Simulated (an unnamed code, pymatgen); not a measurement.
**Powder indexing, worked**

Radiation: Cu Kα (mean) X-rays, λ = 1.54184 Å. One phase. Its formula is ZnMo.

Calculated pattern (pymatgen): kinematic powder X-ray diffraction, neutral independent atoms without anomalous dispersion, Lorentz-polarisation factor of an unpolarised beam without monochromator, isotropic B of 0.41 Å² (Mo) and 0.52 Å² (Zn). Listed are lines of intensity 1 or more between 0° and 90°.

```
2θ (°)   d (Å)      I
30.487  2.9321    5.0
35.348  2.5393  100.0
50.853  1.7955   65.9
60.459  1.5312    2.0
63.451  1.4660   21.2
74.774  1.2696    9.4
82.856  1.1651    1.0
85.511  1.1356   25.8
```

Find the lattice, the cell and the symmetry.

Take 1/d² = (2 sin θ/λ)² for each line. The values are whole multiples N of one number, 0.038772 Å⁻², so the metric is cubic with N = h² + k² + l².

| 2θ (°) | 1/d² (Å⁻²) | N | hkl | a = d√N (Å) |
| --- | --- | --- | --- | --- |
| 30.487 | 0.11631 | 3 | 111 | 5.0786 |
| 35.348 | 0.15509 | 4 | 200 | 5.0785 |
| 50.853 | 0.31018 | 8 | 220 | 5.0786 |
| 60.459 | 0.42650 | 11 | 311 | 5.0785 |
| 63.451 | 0.46527 | 12 | 222 | 5.0785 |
| 74.774 | 0.62035 | 16 | 400 | 5.0786 |
| 82.856 | 0.73667 | 19 | 331 | 5.0785 |
| 85.511 | 0.77545 | 20 | 420 | 5.0785 |

Cell: a = 5.0785 Å; volume 131.0 Å³.

All indices obey h, k, l all odd or all even, so the lattice is face-centred (F). The space group sets no further condition on zones or rows. Absences alone leave F23, Fm-3, F432, F-43m and Fm-3m; intensities must choose among them.

In the model, 4 formula units of ZnMo fill the cell, 16.4 Å³ a site, density 8.18 g/cm³.

The pattern was computed from this structure, ZnMo, Fm-3m (no. 225):

```
site  atom    x  y  z
  4b    Mo  1/2  0  0
  4a    Zn    0  0  0
```

A made-up structure: cell and coordinates come from a PBE relaxation of a made-up starting structure.

What the underlying runs cost (ZnMo), all on 4 threads of AMD EPYC 7B13 (Zen 3), shared host:

| program | run | level | atoms | k-mesh | cutoff | wall time |
| --- | --- | --- | --- | --- | --- | --- |
| pymatgen | X-ray powder pattern | – | – | – | – | 1.4 s |
| unnamed code | cell relaxation | PBE | 2 | 10×10×10 | 420 eV | 3.1 s |

[Logs are printed without paths, hosts, clocks, repeated set-up lines and the standing remarks that a program may print on its own settings, such as how far it seeks lower states.]

[A formula made up here can match a known compound.]
